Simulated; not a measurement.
# GeSe (model cell, started as NiAs type): phonon inputs changed, part 2 of 2

Aim: a phonon run on GeSe (model cell, started as NiAs type) at the usual settings, then tests of other inputs against it.

DFT PBEsol, scalar-relativistic, plane waves, PAW; PAW set soft_1.

So far, highest frequency on the path or at a solved wavevector (cm⁻¹): step 3 (phonons on a q mesh) 208.

The structure was built from a prototype and need not be the compound's stable phase.

## (5) Test: Fermi-Dirac smearing 0.025 eV

The change under test: Fermi-Dirac smearing 0.025 eV. Smearing changes how the states near the Fermi level or the gap screen a displacement. Against the base run the input also has a 2×2×2 q mesh.

This step: DFT PBEsol, scalar-relativistic, plane waves, PAW; PAW set soft_1.

The input, input.yaml:

```yaml
crystal:
  lattice:
    - [3.8334264189, -2.801e-06, 0.0]
    - [-1.9167107837, 3.3198460628, 0.0]
    - [0.0, 0.0, 6.892626447]
  atoms:
    - { symbol: Ge, position: [0.0, 0.0, 0.0] }
    - { symbol: Ge, position: [0.0, 0.0, 0.5] }
    - { symbol: Se, position: [0.3333333333, 0.6666666667, 0.25] }
    - { symbol: Se, position: [0.6666666667, 0.3333333333, 0.75] }
kpoints:
  mp_grid: { grid: [12, 12, 8] }
hamiltonian:
  xc: pbesol
  pseudopotentials: { kind: paw, paw: { folder: soft_1 }, xc_functional: pbe }
scf:
  occupations: { method: fermi_dirac, width: 0.025 }
output:
  eigenvalues: true
phonons:
  method: dfpt
  qmesh: [2, 2, 2]
  temperatures: { t_max: 1000, t_step: 50 }
  qpath:
    path:
      - [[0.0, 0.0, 0.0], [0.5, 0.0, 0.0], [0.33333333, 0.33333333, 0.0], [0.0, 0.0, 0.0], [0.0, 0.0, 0.5], [0.5, 0.0, 0.5], [0.33333333, 0.33333333, 0.5], [0.0, 0.0, 0.5]]
      - [[0.5, 0.0, 0.5], [0.5, 0.0, 0.0]]
      - [[0.33333333, 0.33333333, 0.5], [0.33333333, 0.33333333, 0.0]]
    npoints: 10
```

Command:

```console
$ dft run input.yaml --threads 4 --pin off --max-ram 10240MiB --backend cpu --events-out ev --progress --plain --runs-dir out
```

Numbers of over 12 decimals in the logs are rounded to 6 here.

Log:

```text
Warning: phonons: the dynamical matrix that this run interpolates holds no multipole term above the dipole-dipole one, and a site of this crystal is no centre of inversion, so its interpolated transverse optical and acoustic branches and sound speeds can stay off near Gamma, and the density of states and the thermodynamics with them. What a run solves at a wave vector of phonons.qpoints, Gamma apart, where the deck admits one, is free of this, and under fd what a larger phonons.supercell samples
Engine: dft, aarch64-unknown-linux-gnu
Pseudopotentials: kind: paw
Pseudopotential: Ge, paw, valence charge 14, recommended cutoff 420 eV (normal), soft_1/Ge.paw
Pseudopotential: Se, paw, valence charge 16, recommended cutoff 420 eV (normal), soft_1/Se.paw
Functional definition: PBEsol
  exchange = pbesol_x
  correlation = pbesol_c
Crystal: 4 atoms, lattice volume = 87.718 Å³
Basis set: ecut = 420 eV, 1703 PW (Γ), exchange–correlation on 54×54×96 points (8 copies of the dense FFT grid, shifted against one another)
Bands: 36, of which v1, the nominal top of the filled ones, is band 30 counted from 1 (29 counted from 0)
Symmetry: 24 space group operations
k-points: 95 of 1152
Non-local potential: Ge, projectors of the file, l = 0: 2, l = 1: 2, l = 2: 3, l = 3: 1
Non-local potential: Se, projectors of the file, l = 0: 2, l = 1: 2, l = 2: 3, l = 3: 1
PAW form: soft (Blöchl's): semilocal exchange-correlation on the pseudo side does not see the compensation charge
PAW frozen core: Ge, regenerated for the run's functional, and the local potential with it (the file was generated under x = pbe(κ = 0.804, μ = 0.219515), c = pbe(β = 0.066725))
PAW frozen core: Se, regenerated for the run's functional, and the local potential with it (the file was generated under x = pbe(κ = 0.804, μ = 0.219515), c = pbe(β = 0.066725))
PAW one-centre angular grid: Ge, 590 points (default); XC on 64 Gauss nodes
PAW one-centre angular grid: Se, 590 points (default); XC on 64 Gauss nodes
Initial density: superposition of atomic densities (chi_scale 0.1, normalization cell, long waves kept (reshape's long-wave potential 0.00 eV rms))
Initial wavefunctions: pseudopotential atomic-orbital guess
Functional: x = pbesol(κ = 0.804, μ = 0.123457), c = pbesol(β = 0.046)
SCF iter   1: F=—  HF=-19356.438817 eV  |F-HF|=—  |Δ(HF+E_count)|=         —  Δρ=2.97e-2  dr2=9.63e-1  ethr=3.10e-3  ⟨swp⟩=6.3  Hψ=11922  notcnv=0
preconditioner: auto → Resta (q_TF=auto, 2.561 Å⁻¹)  ε∞=4.8  [insulator: Δε(μ)=0.065 eV  Ē_g=9.038 eV  σ=0.025 eV  W_gap=0.56  n_scr=22 (ndim 8)  ℏωp=17.7 eV  f_vac=0.000  D(μ)=0.75/eV (n_scr^D=2)  ε∞_Penn≈4.8]
SCF iter   2: F=—  HF=-19356.154186 eV  |F-HF|=—  |Δ(HF+E_count)|=   2.85e-1  Δρ=1.36e-2  dr2=1.39e-1  ethr=1.61e-3  ⟨swp⟩=3.5  Hψ=6610  notcnv=0  defer=115
preconditioner: auto → Kerker (q_TF=auto, 2.561 Å⁻¹)  [metal: Δε(μ)=0.022 eV  Ē_g=9.139 eV  σ=0.025 eV  W_gap=0.21  n_scr=22 (ndim 8)  ℏωp=17.7 eV  f_vac=0.000  D(μ)=0.99/eV (n_scr^D=2)]
SCF iter   3: F=—  HF=-19356.102402 eV  |F-HF|=—  |Δ(HF+E_count)|=   5.18e-2  Δρ=5.75e-3  dr2=2.40e-2  ethr=2.31e-4  ⟨swp⟩=3.0  Hψ=6567  notcnv=0  defer=115
SCF iter   4: F=—  HF=-19356.098217 eV  |F-HF|=—  |Δ(HF+E_count)|=   4.18e-3  Δρ=2.15e-3  dr2=5.46e-3  ethr=4.01e-5  ⟨swp⟩=2.2  Hψ=5687  notcnv=0  defer=115
SCF iter   5: F=—  HF=-19356.098245 eV  |F-HF|=—  |Δ(HF+E_count)|=   2.78e-5  Δρ=6.21e-4  dr2=5.98e-4  ethr=9.10e-6  ⟨swp⟩=3.0  Hψ=6585  notcnv=0  defer=115
SCF iter   6: F=—  HF=-19356.098206 eV  |F-HF|=—  |Δ(HF+E_count)|=   3.90e-5  Δρ=2.99e-4  dr2=1.11e-4  ethr=9.96e-7  ⟨swp⟩=2.0  Hψ=6153  notcnv=0  defer=115
SCF iter   7: F=—  HF=-19356.098219 eV  |F-HF|=—  |Δ(HF+E_count)|=   1.34e-5  Δρ=9.17e-5  dr2=1.03e-5  ethr=1.84e-7  ⟨swp⟩=2.0  Hψ=6152  notcnv=0  defer=115
SCF iter   8: F=—  HF=-19356.098225 eV  |F-HF|=—  |Δ(HF+E_count)|=   5.38e-6  Δρ=1.99e-5  dr2=3.78e-7  ethr=1.71e-8  ⟨swp⟩=2.3  Hψ=4517  notcnv=0  defer=115
SCF iter   9: F=—  HF=-19356.098224 eV  |F-HF|=—  |Δ(HF+E_count)|=   6.28e-7  Δρ=4.40e-6  dr2=2.37e-8  ethr=6.30e-10  ⟨swp⟩=2.0  Hψ=5257  notcnv=0  defer=115
SCF iter  10: F=—  HF=-19356.098224 eV  |F-HF|=—  |Δ(HF+E_count)|=   8.07e-9  Δρ=1.21e-6  dr2=1.87e-9  ethr=3.95e-11  ⟨swp⟩=2.6  Hψ=5258  notcnv=0  defer=115
SCF iter  11: F=—  HF=-19356.098224 eV  |F-HF|=—  |Δ(HF+E_count)|=  5.46e-10  Δρ=2.76e-7  dr2=1.19e-10  ethr=3.12e-12  ⟨swp⟩=2.2  Hψ=4562  notcnv=0  defer=115
SCF iter  12: F=—  HF=-19356.098224 eV  |F-HF|=—  |Δ(HF+E_count)|=  2.18e-11  Δρ=7.46e-8  dr2=8.14e-12  ethr=1.00e-12  ⟨swp⟩=8.6  Hψ=17642  notcnv=0
SCF iter  13: F=-19356.098224 eV  HF=-19356.098224 eV  |F-HF|=7.28e-12  |Δ(HF+E_count)|=  3.64e-12  Δρ=3.03e-8  dr2=1.11e-12  ethr=1.00e-12  ⟨swp⟩=4.9  Hψ=13528  notcnv=0
SCF 1 converged in 13 iterations: F = -19356.098224 eV  dr2 = 1.11e-12
[...]
eigensolver tolerance schedule: the retry pair's looser diagonalisation over-reported the residual by 1327226.30 of it (diagonalisation noise at an unbounded share of the residual, at the tolerance the schedule requests for it); recorded, not acted on — ethr = c·dr2/N_el stays at c = 1.0e-1
[...]
SCF 2 converged in 3 iterations: F = -19356.098224 eV  dr2 = 6.43e-12
phonons: the bands overlap, so this run is a metal and interpolates without the dipole-dipole term. If the crystal is really an insulator or semiconductor, its LO-TO splitting is missing
NSCF: frozen V_eff on 95 k-points
NSCF: frozen V_eff on 580 k-points
DFPT response loops at q = (0, 0, 0) (fractional): preconditioner auto → Kerker (q_TF=auto, 2.561 Å⁻¹) (partly filled bands, converged f_vac=0.013); β = 1.00, the filter's whole step (`scf.mixing.beta` (0.50) is not read by the response loops under this deck's `scf.mixing.preconditioner`; to damp them name `kerker` or `kerker_dos`, under which they read `scf.mixing.beta`, and type it under 1.00, their step now; both keys bind the ground state too); Broyden in place of MSR1
NSCF: frozen V_eff on 1160 k-points
DFPT response loops at q = (0, 0, -0.5) (fractional): mixed as the last ones told, above
NSCF: frozen V_eff on 1160 k-points
DFPT response loops at q = (0, -0.5, 0) (fractional): mixed as the last ones told, above
```

Run time: 6.6 min. Hardware: 4 threads of Arm Neoverse V1, shared host; peak memory 4.1 GiB.

The run was cut off at the time limit after its SCF cycle had converged; no result of it is taken.

The program's message: “Warning:”

## (6) Results

* highest optical mode at the zone centre (no LO-TO term), base: 196 cm⁻¹
* lowest optical zone-centre mode, base: -90.3 cm⁻¹

**Reading.** With Raman by displacements the run was refused at the start: Raman tensors asked of finite displacements. With Fermi-Dirac smearing 0.025 eV the run was stopped at its time limit after 399 s, which says nothing on the setting. The base run itself has imaginary modes: it ran to its end, but the structure is not a minimum. With no gap, or one that is small against the smearing, the frequencies hang on the k mesh and the smearing, most of all near Kohn anomalies. The PAW files were made for PBE and serve the other functionals too. The starting cell was built on a prototype and not taken from a measurement, so the phase need not exist. These are harmonic frequencies at zero temperature: anharmonic shifts, linewidths and thermal expansion are left out.

[Logs are printed without paths, hosts, clocks, repeated set-up lines and the standing remarks that a program may print on its own settings, such as how far it seeks lower states.]

[Hosts, paths, dates, database ids (printed as entryN), source tags and the programs' standing remarks are cut or masked in the printed files.]
